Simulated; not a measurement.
# Fe(100) / 1 layer Ag(100) / Fe(100): resistance against film thickness, part 2 of 3

Aim: what a thin film of another metal adds to the resistance, first Fe(100) / 1 layer Ag(100) / Fe(100).

unnamed code; plane-wave DFT, PBEsol, PAW files, collinear spin; ballistic transport by layer matching (Landauer), zero bias; PAW set soft_1.

So far. Step 2 (With 1 layer): Transmission over k1 and k2. At 0.0080 eV from the Fermi level, spin down.

## (2) With 1 layer (continued)

Spin density in the ca plane at fractional y = 0.000, with atoms of Fe and Ag within 0.2 Å of it.

Ten even steps from '0' (0.0 e/Å³) to '9' (4.4 e/Å³), each cell a mean:
```
74000004630000156200000000000000374100003630
10000001100000011000000000000000011000000100
00000000000000000000000000000000000000000000
00000000000000000000000000000000000000000000
00000000000000000000000000000000000000000000
00000000000000000000000000000000000000000000
42000002410000024100000000000000142000002420
95100016940000179400000000000000496100015950
```
Columns run along c (16.0 Å, from fractional 0.04 to 0.81 of the cell), rows up along a (2.9 Å). Atoms in or near the plane, at fractional coordinates: Fe at (0.17, 0.00), Fe at (0.31, 0.00), Ag at (0.47, 0.00), Fe at (0.62, 0.00), Fe at (0.76, 0.00).

Electrostatic potential energy in the ca plane at fractional y = 0.000, with atoms of Fe and Ag within 0.2 Å of it. With pseudopotentials it is smooth inside the atoms' cores, unlike the true potential.

Ten even steps from '0' (-41 eV) to '9' (20 eV), each cell a mean:
```
01599951015998400269997566579996101499951015
34799974358999743589998655689998534799974348
88999998889999988999999877899999888999998889
99999999999999999999999999999999999999999999
99999999999999999999999999999999999999999999
56899986579999865799999766799999756899986579
12699962126999511379997555589997212699962126
00489940005998300169996587579995000489940004
```
Columns run along c (16.0 Å, from fractional 0.04 to 0.81 of the cell; values clipped at the 3rd and 97th percentile), rows up along a (2.9 Å). Atoms in or near the plane, at fractional coordinates: Fe at (0.17, 0.00), Fe at (0.31, 0.00), Ag at (0.47, 0.00), Fe at (0.62, 0.00), Fe at (0.76, 0.00).

ELF in the ca plane at fractional y = 0.000, with atoms of Fe and Ag within 0.2 Å of it. It is the smooth field of the valence electrons, not physical close to the nuclei.

Ten even steps from '0' (0.16) to '9' (0.89), each cell a mean:
```
85102015840020167400101466410100485102015850
21012101210121012101211233201210121012101210
00122210001222100022211011011222000122210001
12222222122222211232111000011123211222222122
01222221012222200132111000011222101222221012
00022200000221000012210122101221000022200000
53002003530120145201101355311110353002003530
97101017961010289500102487410100597101016961
```
Columns run along c (16.0 Å, from fractional 0.04 to 0.81 of the cell), rows up along a (2.9 Å). Atoms in or near the plane, at fractional coordinates: Fe at (0.17, 0.00), Fe at (0.31, 0.00), Ag at (0.47, 0.00), Fe at (0.62, 0.00), Fe at (0.76, 0.00).

The lead's potential steps by 5.7 meV from period to period, small in itself. The program estimates the junction's conductance to 4.9 % from the k-mesh, 0.4 % from the leads' distance from neutral and 104 % from their steps; more lead layers would test the latter.

By hand: 1/G − 1/G_lead = 1/0.5346 − 1/1.357 = 1.13 fΩ m² with G in 10¹⁵ S/m²; the program, which takes the two spins apart, gives 1.09.

## (3) With 3 layers, k-mesh 13×13×1, film layers 3

The stack now holds 3 film layers; the k-mesh follows the cell, and the energies span -0.27 to 0.27 eV.

System of this step: Fe(100) / 3 layers Ag(100) / Fe(100). The cell holds 16 atoms: 13 Fe and 3 Ag. Its edges and angles: a = 2.866 Å, b = 2.866 Å, c = 24.860 Å, α = 90.0°, β = 90.0°, γ = 90.0°. It derives from Fe and Ag. Regions: lead, 13 atoms (13 Fe); films, 3 atoms (3 Ag). The structure is stacked along c, and the current runs across the ab planes.

input.yaml

```yaml
crystal:
  lattice:
    - [2.8665, 0.0, 0.0]
    - [0.0, 2.8665, 0.0]
    - [0.0, 0.0, 24.859785753]
  atoms:
    - { symbol: Fe, position: [0.0, 0.0, 0.0288266764], spin: 3.0 }
    - { symbol: Fe, position: [0.5, 0.5, 0.0864800293], spin: 3.0 }
    - { symbol: Fe, position: [0.0, 0.0, 0.1441333821], spin: 3.0 }
    - { symbol: Fe, position: [0.5, 0.5, 0.201786735], spin: 3.0 }
    - { symbol: Fe, position: [0.0, 0.0, 0.2594400879], spin: 3.0 }
    - { symbol: Fe, position: [0.5, 0.5, 0.3170934407], spin: 3.0 }
    - { symbol: Ag, position: [0.0, 0.0, 0.387671186] }
    - { symbol: Ag, position: [0.5, 0.5, 0.4711733236] }
    - { symbol: Ag, position: [0.0, 0.0, 0.5546754612] }
    - { symbol: Fe, position: [0.5, 0.5, 0.6252532064], spin: 3.0 }
    - { symbol: Fe, position: [0.0, 0.0, 0.6829065593], spin: 3.0 }
    - { symbol: Fe, position: [0.5, 0.5, 0.7405599121], spin: 3.0 }
    - { symbol: Fe, position: [0.0, 0.0, 0.798213265], spin: 3.0 }
    - { symbol: Fe, position: [0.5, 0.5, 0.8558666179], spin: 3.0 }
    - { symbol: Fe, position: [0.0, 0.0, 0.9135199707], spin: 3.0 }
    - { symbol: Fe, position: [0.5, 0.5, 0.9711733236], spin: 3.0 }
magnetization:
  spin_polarized: true
kpoints:
  mp_grid: { grid: [13, 13, 1] }
hamiltonian:
  xc: pbesol
  pseudopotentials: { kind: paw, paw: { folder: soft_1 }, xc_functional: pbe }
scf:
  occupations: { method: fermi_dirac, width: 0.1 }
output:
  transmission:
    leads: [[0, 1]]
    kmesh: [26, 26]
    e_range: [-0.27, 0.27]
    de: 0.036
  write_potential: true
  write_density: true
  volumetric_format: npy
```

The run is started by

```sh
dft run input.yaml --threads 4 --pin off --max-ram 8192MiB --backend cpu --events-out ev --progress --plain --runs-dir out
```

Numbers of over 12 decimals in the logs are rounded to 6 here.

Log:

```text
[...]
Crystal: 16 atoms, lattice volume = 204.268 Å³
Basis set: ecut = 420 eV, 3991 PW (Γ)
Bands: 183, of which v1, the nominal top of the filled ones, is band 133 counted from 1 (132 counted from 0)
Symmetry: 16 space group operations
[...]
k-points: 28 of 169
[...]
Starting moments: Σ|m| = 39 μB on 13 of 16 sites
[...]
points     : 105, standing for a mesh of 26 x 26
[...]
filled         : 10.5 meV over the level at which it is neutral
    channels       : 1.955621e0 up, 8.964497e-1 down
[...]
slowest decay  : 0.0411 /Å at (0.4615, 0.1154)
  junction   : crystal 0 to crystal 0, 0.00 to 21.99 Å
    transmission   : 8.224289e-1 up, 1.446994e-1 down
[...]
resistance     : 1.3258e-3 Ω µm² beyond half of each lead's own
[key lines of the parts left out:]
SCF converged after 24 iterations
Magnetization: 30.6673 μB (147.8337 up, 117.1663 down)
Free energy (F): -80400.480559 eV
Fermi energy:    17.459701 eV
```

Wall time 6.1 min (4 threads of Arm Neoverse V1, shared host); peak memory 2 GiB.

Numbers from this step:

| Property | Result |
| --- | --- |
| free energy | -80400.4806 eV |
| energy at zero smearing | -80400.2322 eV |
| Fermi energy | 17.46 eV |
| magnetization | 30.67 μB |
| absolute magnetization | 32.06 μB |
| step of the lead's potential | 5.6 meV |
| estimated errors of the lead's conductance | 0, 2.9, 1 % (band edges, k-mesh, distance from neutral) |
| lead conductance per cell | 1.445 G₀ |
| conductance of the junction | 4.65e14 S/m² |
| junction conductance per cell | 0.4928 G₀ |
| estimated errors of the junction's conductance | 0.3, 0.1, 5.9, 2.5, 0.2 % (energy step, band edges, k-mesh, leads' steps, distance from neutral) |
| area resistance that the stack adds (contact term taken off, spin by spin) | 1.326 fΩ m² |

Per spin. The transmission, zone mean by energy, zero at the Fermi level:

```
energy (eV)   T up  T down
     -0.270  0.727   0.278
     -0.234  0.732   0.240
     -0.198  0.736   0.221
     -0.162  0.741   0.191
     -0.126  0.756   0.172
     -0.090  0.794   0.148
     -0.054  0.831   0.175
     -0.018  0.821   0.172
      0.018  0.822   0.145
      0.054  0.827   0.218
      0.090  0.832   0.183
      0.126  0.836   0.165
      0.162  0.841   0.145
      0.198  0.827   0.141
      0.234  0.835   0.144
      0.270  0.841   0.145
```

The conductance of the junction is 4.6e14 S/m², 13 % under the 5.3e14 S/m² of the last finished run.

## (4) With 5 layers, k-mesh 13×13×1, film layers 5

The stack now holds 5 film layers; the k-mesh follows the cell, and the energies span -0.27 to 0.27 eV.

System of this step: Fe(100) / 5 layers Ag(100) / Fe(100). The cell holds 18 atoms: 13 Fe and 5 Ag. Its edges and angles: a = 2.866 Å, b = 2.866 Å, c = 29.011 Å, α = 90.0°, β = 90.0°, γ = 90.0°. It derives from Fe and Ag. Regions: lead, 13 atoms (13 Fe); films, 5 atoms (5 Ag). The structure is stacked along c, and the current runs across the ab planes.

input.yaml, the sections that differ from step 3:

```yaml
crystal:
  lattice:
    - [2.8665, 0.0, 0.0]
    - [0.0, 2.8665, 0.0]
    - [0.0, 0.0, 29.011476255]
  atoms:
    - { symbol: Fe, position: [0.0, 0.0, 0.0247014317], spin: 3.0 }
    - { symbol: Fe, position: [0.5, 0.5, 0.0741042952], spin: 3.0 }
    - { symbol: Fe, position: [0.0, 0.0, 0.1235071586], spin: 3.0 }
    - { symbol: Fe, position: [0.5, 0.5, 0.1729100221], spin: 3.0 }
    - { symbol: Fe, position: [0.0, 0.0, 0.2223128855], spin: 3.0 }
    - { symbol: Fe, position: [0.5, 0.5, 0.271715749], spin: 3.0 }
    - { symbol: Ag, position: [0.0, 0.0, 0.3321934582] }
    - { symbol: Ag, position: [0.5, 0.5, 0.4037460133] }
    - { symbol: Ag, position: [0.0, 0.0, 0.4752985683] }
    - { symbol: Ag, position: [0.5, 0.5, 0.5468511233] }
    - { symbol: Ag, position: [0.0, 0.0, 0.6184036783] }
    - { symbol: Fe, position: [0.5, 0.5, 0.6788813876], spin: 3.0 }
    - { symbol: Fe, position: [0.0, 0.0, 0.728284251], spin: 3.0 }
    - { symbol: Fe, position: [0.5, 0.5, 0.7776871145], spin: 3.0 }
    - { symbol: Fe, position: [0.0, 0.0, 0.8270899779], spin: 3.0 }
    - { symbol: Fe, position: [0.5, 0.5, 0.8764928414], spin: 3.0 }
    - { symbol: Fe, position: [0.0, 0.0, 0.9258957048], spin: 3.0 }
    - { symbol: Fe, position: [0.5, 0.5, 0.9752985683], spin: 3.0 }
# magnetization, kpoints, hamiltonian, scf, output: as in step 3
```

Log:

```text
[...]
Crystal: 18 atoms, lattice volume = 238.382 Å³
Basis set: ecut = 420 eV, 4653 PW (Γ)
Bands: 206, of which v1, the nominal top of the filled ones, is band 152 counted from 1 (151 counted from 0)
Symmetry: 16 space group operations
[...]
k-points: 28 of 169
[...]
Starting moments: Σ|m| = 39 μB on 13 of 18 sites
[...]
points     : 105, standing for a mesh of 26 x 26
[...]
filled         : 13.3 meV over the level at which it is neutral
    channels       : 1.979290e0 up, 9.082840e-1 down
[...]
slowest decay  : 0.0488 /Å at (0.4615, 0.1154)
  junction   : crystal 0 to crystal 0, 0.00 to 26.14 Å
    transmission   : 8.257829e-1 up, 1.389977e-1 down
[...]
resistance     : 1.3744e-3 Ω µm² beyond half of each lead's own
[key lines of the parts left out:]
SCF converged after 23 iterations
Magnetization: 30.5693 μB (166.7846 up, 136.2154 down)
Free energy (F): -95445.102997 eV
Fermi energy:    17.410522 eV
```

Elapsed: 6.8 min, on 4 threads; peak memory 2.5 GiB; 25 min of CPU time.

This step gave:

| Item | Value |
| --- | --- |
| free energy | -95445.1030 eV |
| energy at zero smearing | -95444.8495 eV |
| Fermi energy | 17.41 eV |
| magnetization | 30.57 μB |
| absolute magnetization | 32.04 μB |
| step of the lead's potential | 5.8 meV |
| estimated errors of the lead's conductance | 0, 2.9, 1.2 % (band edges, k-mesh, distance from neutral) |
| lead conductance per cell | 1.441 G₀ |
| conductance of the junction | 4.46e14 S/m² |
| junction conductance per cell | 0.4733 G₀ |
| estimated errors of the junction's conductance | 0.1, 0.2, 6.4, 2.4, 0.2 % (energy step, band edges, k-mesh, leads' steps, distance from neutral) |
| area resistance that the stack adds (contact term taken off, spin by spin) | 1.374 fΩ m² |

Per spin. Transmission, zone mean against energy, zero at the Fermi level:

```
energy (eV)   T up  T down
     -0.270  0.695   0.227
     -0.234  0.704   0.216
     -0.198  0.706   0.210
     -0.162  0.722   0.185
     -0.126  0.739   0.178
     -0.090  0.773   0.167
     -0.054  0.803   0.146
     -0.018  0.817   0.118
      0.018  0.826   0.139
      0.054  0.824   0.123
      0.090  0.835  0.0924
      0.126  0.838  0.0918
      0.162  0.839  0.0847
      0.198  0.828  0.0988
      0.234  0.842  0.0935
      0.270  0.838  0.0966
```

The conductance of the junction is 4.5e14 S/m², 4.0 % under the 4.6e14 S/m² of the last finished run, within the error estimates, leads' steps apart, of 5.9 and 6.4 %.

## (5) With 7 layers, k-mesh 13×13×1, film layers 7

The stack now holds 7 film layers; the k-mesh follows the cell, and the energies span -0.27 to 0.27 eV.

System of this step: Fe(100) / 7 layers Ag(100) / Fe(100). The cell holds 20 atoms: 13 Fe and 7 Ag. Its edges and angles: a = 2.866 Å, b = 2.866 Å, c = 33.163 Å, α = 90.0°, β = 90.0°, γ = 90.0°. It derives from Fe and Ag. Regions: lead, 13 atoms (13 Fe); films, 7 atoms (7 Ag). The structure is stacked along c, and the current runs across the ab planes.

input.yaml, the sections that differ from step 4:

```yaml
crystal:
  lattice:
    - [2.8665, 0.0, 0.0]
    - [0.0, 2.8665, 0.0]
    - [0.0, 0.0, 33.163166757]
  atoms:
    - { symbol: Fe, position: [0.0, 0.0, 0.0216090642], spin: 3.0 }
    - { symbol: Fe, position: [0.5, 0.5, 0.0648271926], spin: 3.0 }
    - { symbol: Fe, position: [0.0, 0.0, 0.1080453211], spin: 3.0 }
    - { symbol: Fe, position: [0.5, 0.5, 0.1512634495], spin: 3.0 }
    - { symbol: Fe, position: [0.0, 0.0, 0.1944815779], spin: 3.0 }
    - { symbol: Fe, position: [0.5, 0.5, 0.2376997064], spin: 3.0 }
    - { symbol: Ag, position: [0.0, 0.0, 0.2906062227] }
    - { symbol: Ag, position: [0.5, 0.5, 0.3532011271] }
    - { symbol: Ag, position: [0.0, 0.0, 0.4157960314] }
    - { symbol: Ag, position: [0.5, 0.5, 0.4783909358] }
    - { symbol: Ag, position: [0.0, 0.0, 0.5409858401] }
    - { symbol: Ag, position: [0.5, 0.5, 0.6035807445] }
    - { symbol: Ag, position: [0.0, 0.0, 0.6661756488] }
    - { symbol: Fe, position: [0.5, 0.5, 0.7190821652], spin: 3.0 }
    - { symbol: Fe, position: [0.0, 0.0, 0.7623002936], spin: 3.0 }
    - { symbol: Fe, position: [0.5, 0.5, 0.8055184221], spin: 3.0 }
    - { symbol: Fe, position: [0.0, 0.0, 0.8487365505], spin: 3.0 }
    - { symbol: Fe, position: [0.5, 0.5, 0.8919546789], spin: 3.0 }
    - { symbol: Fe, position: [0.0, 0.0, 0.9351728074], spin: 3.0 }
    - { symbol: Fe, position: [0.5, 0.5, 0.9783909358], spin: 3.0 }
# magnetization, kpoints, hamiltonian, scf, output: as in step 4
```

Log:

```text
[...]
Crystal: 20 atoms, lattice volume = 272.496 Å³
Basis set: ecut = 420 eV, 5331 PW (Γ)
Bands: 228, of which v1, the nominal top of the filled ones, is band 171 counted from 1 (170 counted from 0)
Symmetry: 16 space group operations
[...]
k-points: 28 of 169
[...]
Starting moments: Σ|m| = 39 μB on 13 of 20 sites
[...]
points     : 105, standing for a mesh of 26 x 26
[...]
filled         : 12.8 meV over the level at which it is neutral
    channels       : 1.979290e0 up, 8.964497e-1 down
[...]
slowest decay  : 0.0459 /Å at (0.4615, 0.1154)
  junction   : crystal 0 to crystal 0, -0.00 to 30.30 Å
    transmission   : 8.177668e-1 up, 1.187788e-1 down
[...]
resistance     : 1.4001e-3 Ω µm² beyond half of each lead's own
[key lines of the parts left out:]
SCF converged after 24 iterations
Magnetization: 30.6561 μB (185.8280 up, 155.1720 down)
Free energy (F): -110489.716833 eV
Fermi energy:    17.368659 eV
```

Run time: 8.1 min. Hardware: 4 threads; peak memory 3.1 GiB; 30 min of CPU time.

This step gave:

```
free energy                                                                : -110489.7168 eV
energy at zero smearing                                                    : -110489.4573 eV
Fermi energy                                                               : 17.37 eV
magnetization                                                              : 30.66 μB
absolute magnetization                                                     : 32.07 μB
lead conductance per cell                                                  : 1.442 G₀
conductance of the junction                                                : 4.40e14 S/m²
junction conductance per cell                                              : 0.4668 G₀
estimated errors of the junction's conductance                             : 0.2, 0.1, 6.2, 2.2, 0.4 % (energy step, band edges, k-mesh, leads' steps, distance from neutral)
area resistance that the stack adds (contact term taken off, spin by spin) : 1.400 fΩ m²
```

Per spin. Transmission, zone mean against energy, zero at the Fermi level:

```
energy (eV)   T up  T down
     -0.270  0.700   0.264
     -0.234  0.709   0.259
     -0.198  0.705   0.256
     -0.162  0.719   0.213
     -0.126  0.732   0.177
     -0.090  0.763   0.140
     -0.054  0.798   0.109
     -0.018  0.810   0.130
      0.018  0.818   0.119
      0.054  0.816   0.112
      0.090  0.829  0.0963
      0.126  0.836  0.0925
      0.162  0.840  0.0983
      0.198  0.833  0.0933
      0.234  0.847  0.0934
      0.270  0.844   0.111
```

The conductance of the junction is 4.4e14 S/m², 1.4 % under the 4.5e14 S/m² of the last finished run, within the error estimates, leads' steps apart, of 6.4 and 6.2 %.

(Continued in part 3 of 3.)

[Logs are printed without paths, hosts, clocks, repeated set-up lines and the standing remarks that a program may print on its own settings, such as how far it seeks lower states.]

[Hosts, paths, dates, database ids (printed as entryN), source tags and the programs' standing remarks are cut or masked in the printed files.]
